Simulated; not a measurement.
# Tc(0001) / 6.0 Å vacuum / Tc(0001) under bias

Wanted: I(V), the biased transmission and the potential profile of Tc(0001) / 6.0 Å vacuum / Tc(0001).

Calculated with an electronic-structure code; plane-wave DFT, PBE, PAW files; density and current solved under bias between two reservoirs (Landauer), atoms on ideal sites.

**1. Starting point**

The cell holds 24 atoms: 24 Tc. Its edges and angles: a = 2.740 Å, b = 2.740 Å, c = 68.378 Å, α = 90.0°, β = 90.0°, γ = 120.0°. It derives from Tc. Regions: left lead, 12 atoms (12 Tc); right lead, 12 atoms (12 Tc). Vacuum lies along c.

**2. Under bias**

The density is solved on a 8×8 mesh with one point along the slab's normal, since vacuum closes the cell; the transmission takes a finer 24×24 mesh, because tunnelling weighs small parts of the zone. The current is taken at 300 K, and the energy step of 0.036 eV resolves that Fermi function; the density is filled with the wider smearing of 0.1 eV, which the coarser mesh needs. The outer part of each lead acts as a reservoir.

input.yaml reads:

```yaml
crystal:
  lattice:
    - [2.74, 0.0, 0.0]
    - [-1.37, 2.3729096064, 0.0]
    - [0.0, 0.0, 68.378]
  atoms:
    - { symbol: Tc, position: [0.3333333333, 0.6666666667, 0.102372108] }
    - { symbol: Tc, position: [0.6666666667, 0.3333333333, 0.1345315745] }
    - { symbol: Tc, position: [0.3333333333, 0.6666666667, 0.166691041] }
    - { symbol: Tc, position: [0.6666666667, 0.3333333333, 0.1988505075] }
    - { symbol: Tc, position: [0.3333333333, 0.6666666667, 0.231009974] }
    - { symbol: Tc, position: [0.6666666667, 0.3333333333, 0.2631694405] }
    - { symbol: Tc, position: [0.3333333333, 0.6666666667, 0.295328907] }
    - { symbol: Tc, position: [0.6666666667, 0.3333333333, 0.3274883735] }
    - { symbol: Tc, position: [0.3333333333, 0.6666666667, 0.3596478399] }
    - { symbol: Tc, position: [0.6666666667, 0.3333333333, 0.3918073064] }
    - { symbol: Tc, position: [0.3333333333, 0.6666666667, 0.4239667729] }
    - { symbol: Tc, position: [0.6666666667, 0.3333333333, 0.4561262394] }
    - { symbol: Tc, position: [0.6666666667, 0.3333333333, 0.5438737606] }
    - { symbol: Tc, position: [0.3333333333, 0.6666666667, 0.5760332271] }
    - { symbol: Tc, position: [0.6666666667, 0.3333333333, 0.6081926936] }
    - { symbol: Tc, position: [0.3333333333, 0.6666666667, 0.6403521601] }
    - { symbol: Tc, position: [0.6666666667, 0.3333333333, 0.6725116265] }
    - { symbol: Tc, position: [0.3333333333, 0.6666666667, 0.704671093] }
    - { symbol: Tc, position: [0.6666666667, 0.3333333333, 0.7368305595] }
    - { symbol: Tc, position: [0.3333333333, 0.6666666667, 0.768990026] }
    - { symbol: Tc, position: [0.6666666667, 0.3333333333, 0.8011494925] }
    - { symbol: Tc, position: [0.3333333333, 0.6666666667, 0.833308959] }
    - { symbol: Tc, position: [0.6666666667, 0.3333333333, 0.8654684255] }
    - { symbol: Tc, position: [0.3333333333, 0.6666666667, 0.897627892] }
kpoints:
  mp_grid: { grid: [8, 8, 1] }
hamiltonian:
  xc: pbe
scf:
  occupations: { method: fermi_dirac, width: 0.1 }
  max_iter: 80
output:
  current_voltage:
    leads: [[5, 7], [17, 19]]
    bias: [0.3, 0.6, 1.0, 1.5, 2.0]
    kmesh: [24, 24]
    de: 0.036
    electrode_ends: [11, 12]
  write_potential: true
  write_density: true
  volumetric_format: npy
  elf: true
```

The run is started by

```console
$ dft run input.yaml --threads 4 --pin off --max-ram 15360MiB --backend cpu --events-out ev --progress --plain --runs-dir out
```

Numbers of over 12 decimals in the logs are rounded to 6 here.

Log:

```text
Engine: dft, x86_64-unknown-linux-gnu
Pseudopotentials: kind: paw
Pseudopotential: Tc, paw, valence charge 15, recommended cutoff 500 eV (normal), Tc.paw
Functional definition: PBE
  parameter kappa = 0.804
  parameter beta = 0.066725
  exchange = pbe_x(kappa = kappa, mu = beta*pi^2/3)
  correlation = pbe_c(beta = beta)
Crystal: 24 atoms, lattice volume = 444.578 Å³
Basis set: ecut = 500 eV, 10953 PW (Γ)
Bands: 216, of which v1, the nominal top of the filled ones, is band 180 counted from 1 (179 counted from 0)
Symmetry: 12 space group operations
Space group: P-6m2 (ITA 187), of the structure as read, at distance tolerance 7.6e-5 Å
k-points: 10 of 64 (time reversal used)
Non-local potential: Tc, projectors of the file, l = 0: 3, l = 1: 3, l = 2: 2, l = 3: 2
PAW form: soft (Blöchl's): semilocal exchange-correlation on the pseudo side does not see the compensation charge
PAW one-centre angular grid: Tc, 590 points (default); XC on 64 Gauss nodes
Initial density: superposition of atomic densities (neutral atoms: chi_scale 0, normalization atom)
Initial wavefunctions: pseudopotential atomic-orbital guess
Functional: x = pbe(κ = 0.804, μ = 0.219515), c = pbe(β = 0.066725)
SCF iter   1: F=—  HF=-129558.390038 eV  |F-HF|=—  |Δ(HF+E_count)|=         —  Δρ=5.88e-2  dr2=3.62e2  ethr=3.10e-3  ⟨swp⟩=6.8  Hψ=8421  notcnv=0  defer=2
preconditioner: auto → LDOS  [metal: Δε(μ)=0.031 eV  Ē_g=4.615 eV  σ=0.100 eV  W_gap=0.08  n_scr=56 (ndim 8)  ℏωp=22.8 eV  f_vac=0.191  D(μ)=19.87/eV (n_scr^D=198)  β→1.0]
SCF iter   2: F=—  HF=-129551.704769 eV  |F-HF|=—  |Δ(HF+E_count)|=    6.69e0  Δρ=3.45e-2  dr2=8.94e1  ethr=3.10e-3  ⟨swp⟩=3.5  Hψ=5144  notcnv=0  defer=28
SCF iter   3: F=—  HF=-129549.525180 eV  |F-HF|=—  |Δ(HF+E_count)|=    2.18e0  Δρ=7.93e-3  dr2=2.87e0  ethr=3.10e-3  ⟨swp⟩=3.3  Hψ=3475  notcnv=0  defer=28
SCF iter   4: F=—  HF=-129549.446120 eV  |F-HF|=—  |Δ(HF+E_count)|=   7.91e-2  Δρ=2.15e-3  dr2=9.79e-2  ethr=7.98e-4  ⟨swp⟩=2.4  Hψ=3299  notcnv=0  defer=10
SCF iter   5: F=—  HF=-129549.438917 eV  |F-HF|=—  |Δ(HF+E_count)|=   7.20e-3  Δρ=7.21e-4  dr2=2.61e-2  ethr=2.72e-5  ⟨swp⟩=2.1  Hψ=3037  notcnv=0  defer=10
SCF iter   6: F=—  HF=-129549.438702 eV  |F-HF|=—  |Δ(HF+E_count)|=   2.15e-4  Δρ=2.12e-4  dr2=6.21e-4  ethr=7.25e-6  ⟨swp⟩=1.6  Hψ=2331  notcnv=0  defer=10
SCF iter   7: F=—  HF=-129549.438601 eV  |F-HF|=—  |Δ(HF+E_count)|=   1.01e-4  Δρ=5.28e-5  dr2=2.57e-5  ethr=1.72e-7  ⟨swp⟩=2.8  Hψ=3955  notcnv=0  defer=10
SCF iter   8: F=—  HF=-129549.438185 eV  |F-HF|=—  |Δ(HF+E_count)|=   4.17e-4  Δρ=2.05e-5  dr2=4.04e-6  ethr=7.13e-9  ⟨swp⟩=3.0  Hψ=4095  notcnv=0  defer=10
SCF iter   9: F=—  HF=-129549.438184 eV  |F-HF|=—  |Δ(HF+E_count)|=   6.35e-7  Δρ=4.78e-6  dr2=2.98e-7  ethr=1.12e-9  ⟨swp⟩=2.9  Hψ=3512  notcnv=0  defer=10
SCF iter  10: F=-129549.438184 eV  HF=-129549.438184 eV  |F-HF|=8.29e-9  |Δ(HF+E_count)|=   3.75e-8  Δρ=1.32e-6  dr2=1.16e-8  ethr=2.78e-11  ⟨swp⟩=7.3  Hψ=6476  notcnv=0
SCF 1 converged in 10 iterations: F = -129549.438184 eV  dr2 = 1.16e-8
  greatest PAW one-centre occupation: 0.990 electrons in one spin orbital (limit 2), on the Tc atom at site 15 (counted from 0), in its partial waves of l = 0
bias +0 V, iteration  1: dr2 2.39e-1 eV, mean Fermi level 16.2971 eV
bias +0 V, iteration  2: dr2 2.29e-3 eV, mean Fermi level 16.2988 eV
bias +0 V, iteration  3: dr2 8.02e-5 eV, mean Fermi level 16.2989 eV
bias +0 V, iteration  4: dr2 4.37e-6 eV, mean Fermi level 16.2988 eV
bias +0 V, iteration  5: dr2 1.48e-7 eV, mean Fermi level 16.2989 eV
bias +0 V, iteration  6: dr2 1.21e-8 eV, mean Fermi level 16.2989 eV
bias +0.3 V, iteration  1: dr2 3.14e2 eV, mean Fermi level 16.3004 eV
bias +0.3 V, iteration  2: dr2 1.01e1 eV, mean Fermi level 16.2969 eV
bias +0.3 V, iteration  3: dr2 1.77e-1 eV, mean Fermi level 16.2986 eV
bias +0.3 V, iteration  4: dr2 4.28e-4 eV, mean Fermi level 16.2985 eV
bias +0.3 V, iteration  5: dr2 1.17e-5 eV, mean Fermi level 16.2985 eV
bias +0.3 V, iteration  6: dr2 3.27e-7 eV, mean Fermi level 16.2985 eV
bias +0.3 V, iteration  7: dr2 3.86e-8 eV, mean Fermi level 16.2985 eV
bias +0.6 V, iteration  1: dr2 1.11e-1 eV, mean Fermi level 16.2998 eV
bias +0.6 V, iteration  2: dr2 6.25e-3 eV, mean Fermi level 16.3012 eV
bias +0.6 V, iteration  3: dr2 4.75e-4 eV, mean Fermi level 16.3016 eV
bias +0.6 V, iteration  4: dr2 4.70e-6 eV, mean Fermi level 16.3017 eV
bias +0.6 V, iteration  5: dr2 3.65e-6 eV, mean Fermi level 16.3017 eV
bias +0.6 V, iteration  6: dr2 1.13e-7 eV, mean Fermi level 16.3017 eV
bias +0.6 V, iteration  7: dr2 1.25e-8 eV, mean Fermi level 16.3017 eV
bias +1 V, iteration  1: dr2 6.02e-2 eV, mean Fermi level 16.3042 eV
bias +1 V, iteration  2: dr2 4.15e-3 eV, mean Fermi level 16.3044 eV
bias +1 V, iteration  3: dr2 3.60e-4 eV, mean Fermi level 16.3043 eV
bias +1 V, iteration  4: dr2 5.07e-6 eV, mean Fermi level 16.3043 eV
bias +1 V, iteration  5: dr2 7.87e-7 eV, mean Fermi level 16.3043 eV
bias +1 V, iteration  6: dr2 1.24e-7 eV, mean Fermi level 16.3043 eV
bias +1 V, iteration  7: dr2 2.90e-9 eV, mean Fermi level 16.3043 eV
bias +1.5 V, iteration  1: dr2 7.58e-2 eV, mean Fermi level 16.3057 eV
bias +1.5 V, iteration  2: dr2 3.97e-3 eV, mean Fermi level 16.3039 eV
bias +1.5 V, iteration  3: dr2 8.55e-4 eV, mean Fermi level 16.3034 eV
bias +1.5 V, iteration  4: dr2 2.53e-5 eV, mean Fermi level 16.3031 eV
bias +1.5 V, iteration  5: dr2 4.28e-6 eV, mean Fermi level 16.3031 eV
bias +1.5 V, iteration  6: dr2 2.58e-7 eV, mean Fermi level 16.3031 eV
bias +1.5 V, iteration  7: dr2 2.21e-8 eV, mean Fermi level 16.3031 eV
bias +2 V, iteration  1: dr2 4.64e-2 eV, mean Fermi level 16.3036 eV
bias +2 V, iteration  2: dr2 2.47e-3 eV, mean Fermi level 16.3025 eV
bias +2 V, iteration  3: dr2 6.19e-4 eV, mean Fermi level 16.3024 eV
bias +2 V, iteration  4: dr2 3.79e-5 eV, mean Fermi level 16.3023 eV
bias +2 V, iteration  5: dr2 1.90e-6 eV, mean Fermi level 16.3024 eV
bias +2 V, iteration  6: dr2 1.37e-7 eV, mean Fermi level 16.3024 eV
bias +2 V, iteration  7: dr2 2.38e-8 eV, mean Fermi level 16.3024 eV
transmission: 286 of 2745 steps passed
transmission: 556 of 2745 steps passed
[...]
transmission: 2745 of 2745 steps passed
WARN: The output density's exchange-correlation potential varies sharply where the density is thin. Do not read a vacuum level from v_tot or v_xc, or from such a field of the output density. On a cell that repeats whose density bears no net charge and no dipole along the vacuum's axis use v_es (v_loc + v_h of the components); under efield.dipole_correction with no amplitude use v_es + v_field, which holds any externa [...]
SCF converged after 10 iterations
Free energy (F): -129549.438184 eV
Harris-Foulkes:  -129549.438184 eV  (|F-HF|=8.29e-9)
Internal energy: -129548.649782 eV  (E = F + TS)
E sigma→0 (E₀):  -129549.043983 eV
Entropy (-TS):   -0.788402 eV (-32.850 meV/atom)
Fermi energy:    16.291874 eV
--- Per-component energies (eV) ---
  E_band       = -3351.865616
  E_kinetic    = 14963.395134
  E_local      = -510997.387458  (includes V_loc(G=0)·N_el)
  E_nonlocal   = 6865.848511
  E_hartree    = 247888.583707
  E_xc         = -5743.804809
  E_vxc        = -7073.376211  (∫ρ·V_xc dr)
  E_paw        = -78678.331969  (= ΣΔE_a)
  E_vpaw       = -2887.528730  (= ΣTr[D̂ρ^β])
  E_aug_tail   = -0.000710  (compensation charges beyond the density's cutoff)
  E_ewald      = 196153.047814
  E_smearing   = -0.788402  (= −TS)
  E_closure    = 0.000000  (closes the sum)
  Σ components = -129549.438184   (vs F -129549.438184, Δ=0.00e0)
--- Band table (eV; the first three rows and the last of 10) ---
  k-point 0: bands = [... 176 lower, 15.2909, 15.2909, 15.2909, 15.2909, 15.3967, 15.3967, 15.3967, 15.3967, ... 32 higher]
  k-point 1: bands = [... 176 lower, 15.4411, 15.4411, 15.4790, 15.4791, 15.5393, 15.5759, 15.5759, 15.5813, ... 32 higher]
  k-point 2: bands = [... 176 lower, 15.7546, 15.7547, 15.8504, 15.8504, 16.0888, 16.0888, 16.3263, 16.3263, ... 32 higher]
  k-point 9: bands = [... 176 lower, 16.1507, 16.1509, 16.2508, 16.2511, 16.4263, 16.4267, 16.7502, 16.7508, ... 32 higher]
--- Current–voltage curve ---
  leads      : [5, 7] from 7.00 to 31.19 and [17, 19] from 37.19 to 61.38 Å, reservoirs outside 22.39 and 45.99
  electrodes : end at 31.19 and 37.19 Å
  density    : 389 bands, filled at a thermal energy of 1.000e-1 eV; current at 300 K
  bias (V)   current (A)   every other point   every other energy   edges, levels   drop (V)   electrons moved   misfit (meV)   iterations
        +0      0.0000e0            0.0000e0             0.0000e0        0.0000e0     +0.000            0.00e0           56.0   6
      +0.3     5.8755e-7           5.7935e-7            5.9915e-7       1.0362e-8     +0.291           3.47e-3           56.8   7
      +0.6     1.2883e-6           1.2088e-6            1.2997e-6       7.5746e-9     +0.584           6.31e-3           62.2   7
        +1     2.1739e-6           1.8489e-6            2.1732e-6       1.6918e-8     +0.977           1.13e-2           63.4   7
      +1.5     3.0697e-6           2.8907e-6            3.0917e-6       1.0963e-7     +1.470           1.79e-2           63.5   7
        +2     3.6179e-6           3.3352e-6            3.6093e-6       1.3542e-7     +1.964           2.48e-2           62.9   7
  At 0 V the conductance is 4.2757e-6 S, 6.5762e13 S/m².
```

It took 19 min on 4 threads of Intel Xeon 6975P-C (Granite Rapids), shared host; peak memory 5.7 GiB.

The column dr2 measures how far the density is from self-consistency, as an energy; F and HF (Harris–Foulkes) agree once it is small.

Numbers from this step:

| Item | Value |
| --- | --- |
| free energy | -129549.4382 eV |
| energy at zero smearing | -129549.0440 eV |
| Fermi energy | 16.29 eV |
| conductance at 0 V | 6.58e13 S/m² |
| conductance at 0 V per cell | 0.05518 G₀ |
| current at 0.3 V | 5.88e-7 A |
| voltage drop at 0.3 V | 0.2910 V |
| current at 0.6 V | 1.29e-6 A |
| voltage drop at 0.6 V | 0.5837 V |
| current at 1 V | 2.17e-6 A |
| voltage drop at 1 V | 0.9769 V |
| current at 1.5 V | 3.07e-6 A |
| voltage drop at 1.5 V | 1.470 V |
| current at 2 V | 3.62e-6 A |
| voltage drop at 2 V | 1.964 V |
| cell area | 6.502 Å² |

Cell area 6.502 Å². The current through one cell, I by bias:

```
bias (V)  current through one cell, I (μA)
   0.000                                 0
   0.300                             0.588
   0.600                              1.29
   1.000                              2.17
   1.500                              3.07
   2.000                              3.62
```

Curves for up to five of the biases; the window between the two Fermi levels is ±V/2. Transmission per spin, zone mean against energy, zero at the mean Fermi level; read off at these points:

```
energy (eV)     0 V   0.3 V   0.6 V   1.5 V     2 V
      -1.26       -       -       -       -  0.0122
      -1.15       -       -       -       -  0.0147
      -1.04       -       -       -  0.0200  0.0127
      -0.97       -       -       -  0.0215  0.0192
      -0.86       -       -       -  0.0298  0.0220
      -0.76       -       -       -  0.0141  0.0136
      -0.65       -       -       -  0.0346  0.0157
      -0.54       -       -  0.0214  0.0215  0.0260
      -0.47       -       -  0.0159  0.0178  0.0251
      -0.36       -  0.0223  0.0156  0.0274  0.0252
      -0.25  0.0275  0.0274  0.0451  0.0306  0.0249
      -0.18  0.0442  0.0181  0.0330  0.0279  0.0200
      -0.14  0.0406  0.0261  0.0219  0.0254  0.0309
      -0.04  0.0408  0.0270  0.0382  0.0222  0.0302
       0.00  0.0662  0.0292  0.0267  0.0234  0.0260
       0.04  0.0705  0.0171  0.0179  0.0222  0.0209
       0.11  0.0605  0.0244  0.0235  0.0295  0.0195
       0.14  0.0425  0.0270  0.0293  0.0411  0.0171
       0.25  0.0435  0.0210  0.0262  0.0448  0.0171
       0.36       -  0.0194  0.0240  0.0263  0.0269
       0.47       -       -  0.0221  0.0150  0.0393
       0.54       -       -  0.0240  0.0136  0.0234
       0.65       -       -       -  0.0180  0.0361
       0.76       -       -       -  0.0307  0.0130
       0.86       -       -       -  0.0173  0.0136
       0.97       -       -       -  0.0148  0.0307
       1.04       -       -       -  0.0201  0.0157
       1.15       -       -       -       -  0.0141
       1.26       -       -       -       -  0.0235
```

Open channels of the leads at 0 V, zone mean against energy, zero at the Fermi level:

```
energy (eV)  channels left  channels right
     -0.288           1.58            1.58
     -0.252           1.52            1.52
     -0.216           1.51            1.51
     -0.180           1.49            1.49
     -0.144           1.52            1.52
     -0.108           1.52            1.52
     -0.072           1.46            1.46
     -0.036           1.45            1.45
      0.000           1.42            1.42
      0.036           1.46            1.46
      0.072           1.44            1.44
      0.108           1.47            1.47
      0.144           1.53            1.53
      0.180           1.47            1.47
      0.216           1.39            1.39
      0.252           1.49            1.49
      0.288           1.46            1.46
```

Table of Hartree potential energy less that at 0 V, planar mean by z:

```
z (Å)  0.3 V (eV)  0.6 V (eV)  1 V (eV)  1.5 V (eV)  2 V (eV)
    5       0.141       0.285     0.475       0.709     0.945
   10       0.150       0.303     0.506       0.754      1.00
   15       0.149       0.302     0.503       0.751     1.000
   20       0.146       0.298     0.497       0.742     0.989
   25       0.143       0.292     0.488       0.733     0.978
   30       0.142       0.280     0.471       0.715     0.959
   35     -0.0750      -0.174    -0.298      -0.421    -0.563
   40      -0.142      -0.285    -0.484      -0.729    -0.976
   45      -0.146      -0.287    -0.484      -0.732    -0.979
   50      -0.148      -0.293    -0.489      -0.738    -0.988
   55      -0.150      -0.297    -0.493      -0.744    -0.994
   60      -0.151      -0.297    -0.494      -0.745    -0.996
   65     -0.0982      -0.196    -0.328      -0.493    -0.656
```

Valence density in the ca plane at fractional y = 0.333, with atoms of Tc within 0.2 Å of it. It is the smooth field of the valence electrons, not physical close to the nuclei.

Ten even steps from '0' (0.0 e/Å³) to '9' (7.1 e/Å³), each cell a mean:
```
54100000000244200000000244200000000000000000
99410000001699510000001599510000000000000000
99510000001799610000001699710000000000000000
98300000001598410000001489410000000000000000
32100000000133100000000133100000000000000000
00000111000000000111000000000011100000000000
00000122100000000122100000000122100000000000
10000011000010000011000011000011000000000000
```
Columns run along c (16.0 Å, from fractional 0.74 to 0.97 of the cell), rows up along a (2.7 Å). Atoms in or near the plane, at fractional coordinates: Tc at (0.74, 0.67), Tc at (0.80, 0.67), Tc at (0.87, 0.67).

ELF in the ca plane at fractional y = 0.333, with atoms of Tc within 0.2 Å of it. It is the smooth field of the valence electrons, not physical close to the nuclei.

Ten even steps from '0' (0.00) to '9' (0.72), each cell a mean:
```
98534333343698634333343699634333333321000000
89844444444988844444444988944444555421000000
47944544545956944544545965953445666431000000
99844433444999844433444899944434455421000000
77434333343577434333343577534334333221000000
33343465334333343355334343343356422211000000
33443466334433443466434443443367522110000000
43343355333344343355333344343355422211000000
```
Columns run along c (16.0 Å, from fractional 0.74 to 0.97 of the cell), rows up along a (2.7 Å). Atoms in or near the plane, at fractional coordinates: Tc at (0.74, 0.67), Tc at (0.80, 0.67), Tc at (0.87, 0.67).

Electrostatic potential energy in the ca plane at fractional y = 0.333, with atoms of Tc within 0.2 Å of it. With pseudopotentials it is smooth inside the atoms' cores, unlike the true potential.

Ten even steps from '0' (-112 eV) to '9' (21 eV), each cell a mean:
```
45799999999755799999999755799999999999999999
01589999998400589999998400489999999999999999
00489999998200389999998300389999999999999999
11689999998411589999998511589999999999999999
67899988999866899988999866899988999999999999
89999878899999999878899999999887899999999999
99999877899999999877899999999877899999999999
88999888999988999888899988999888899999999999
```
Columns run along c (16.0 Å, from fractional 0.74 to 0.97 of the cell; values clipped at the 3rd and 97th percentile), rows up along a (2.7 Å). Atoms in or near the plane, at fractional coordinates: Tc at (0.74, 0.67), Tc at (0.80, 0.67), Tc at (0.87, 0.67).

The biased cycles converged, and the potential of a lead differs from one period to the next by at most 64 meV, more than the few hundredths of an eV wanted.

By hand: at 2 V the transmission averages 0.0235 per spin between −V/2 and V/2, so I ≈ G0 T V = 7.748×10⁻⁵ S × 0.0235 × 2 V = 3.6e-6 A, against 3.6e-6 A from the program's sum.

**3. Differences of the sweep**

This step: plane-wave DFT, PBE, PAW files; density and current solved under bias between two reservoirs (Landauer), differences of the sweep.

The dI/dV by differences by bias:

```
bias (V)  dI/dV by differences (G0 a cell)
   0.150                            0.0253
   0.450                            0.0301
   0.800                            0.0286
   1.250                            0.0231
   1.750                            0.0142
```

(Part 1 of 2 ends here.)

[Logs are printed without paths, hosts, clocks, repeated set-up lines and the standing remarks that a program may print on its own settings, such as how far it seeks lower states.]

[Hosts, paths, dates, database ids (printed as entryN), source tags and the programs' standing remarks are cut or masked in the printed files.]
